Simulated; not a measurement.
Computed results, one entry a study.

### Simulated STM of Au(111)-(√3×√3)R30°-Mn surface alloy

The cell holds 12 atoms: 11 Au and 1 Mn. Its edges and angles: a = 4.997 Å, b = 4.997 Å, c = 24.415 Å, α = 90.0°, β = 90.0°, γ = 60.0°. Vacuum lies along c.

| Item | Value |
| --- | --- |
| method | plane-wave DFT, PBE, built-in PAW; Tersoff-Hamann images (and 1 further level or step) |
| program | unnamed code |
| settings of one run | cutoff 420 eV, 18×18×1 k-mesh, Fermi-Dirac occupations, smearing width 0.05 eV, collinear spin, surface Au(111)-(√3×√3)R30°-Mn surface alloy, biases (-0.3, -1, -2, 0.3, 1, 2) V, heights (3, 5) Å, PAW set soft 2, starting moments 0 0 0 0 0 0 0 0 0 0 0 3.5 μB |
| cost | 4 runs, 10 min in all on 4 threads of Arm Neoverse V1, shared host (the runs of this entry) |
| notes | The run is spin-polarised, with a total moment of 4.42 μB a cell (absolute 4.76). The program’s warnings: xc potential rough in thin density. The in-plane cell was held at the value typed in, not relaxed. Spin-orbit coupling is left out, which matters for the bands of elements this heavy. |
| work function | 4.98 eV |
| filled states, sample bias -0.3 V, setpoint the mean density at 3 Å | corrugation 0.31 Å, highest over Au |
| filled states, sample bias -0.3 V, setpoint the mean density at 5 Å | corrugation 0.16 Å, highest over Au |
| filled states, sample bias -1 V, setpoint the mean density at 3 Å | corrugation 0.31 Å, highest over Au |
| filled states, sample bias -1 V, setpoint the mean density at 5 Å | corrugation 0.14 Å, highest over Au |
| filled states, sample bias -2 V, setpoint the mean density at 3 Å | corrugation 0.31 Å, highest over Au |
| filled states, sample bias -2 V, setpoint the mean density at 5 Å | corrugation 0.13 Å, highest over Au |
| empty states, sample bias +0.3 V, setpoint the mean density at 3 Å | corrugation 0.27 Å, highest over Au |
| empty states, sample bias +0.3 V, setpoint the mean density at 5 Å | corrugation 0.12 Å, highest over Au |
| empty states, sample bias +1 V, setpoint the mean density at 3 Å | corrugation 0.14 Å, highest over Au |
| empty states, sample bias +1 V, setpoint the mean density at 5 Å | corrugation 0.059 Å, highest over Au |
| empty states, sample bias +2 V, setpoint the mean density at 3 Å | corrugation 0.15 Å, highest over Mn |
| empty states, sample bias +2 V, setpoint the mean density at 5 Å | corrugation 0.070 Å, highest over Mn |

The bright spots lie over Au in the filled states and over Au or, by bias and height, over Mn in the empty states, with corrugations from 0.059 to 0.31 Å. Between 3 and 5 Å the density falls as exp(−2κz) with κ from 1.05 to 1.27 Å⁻¹, so the current drops by a factor of 8.1 to 13 per ångström.

[Hosts, paths, dates, database ids (printed as entryN), source tags and the programs' standing remarks are cut or masked in the printed files.]
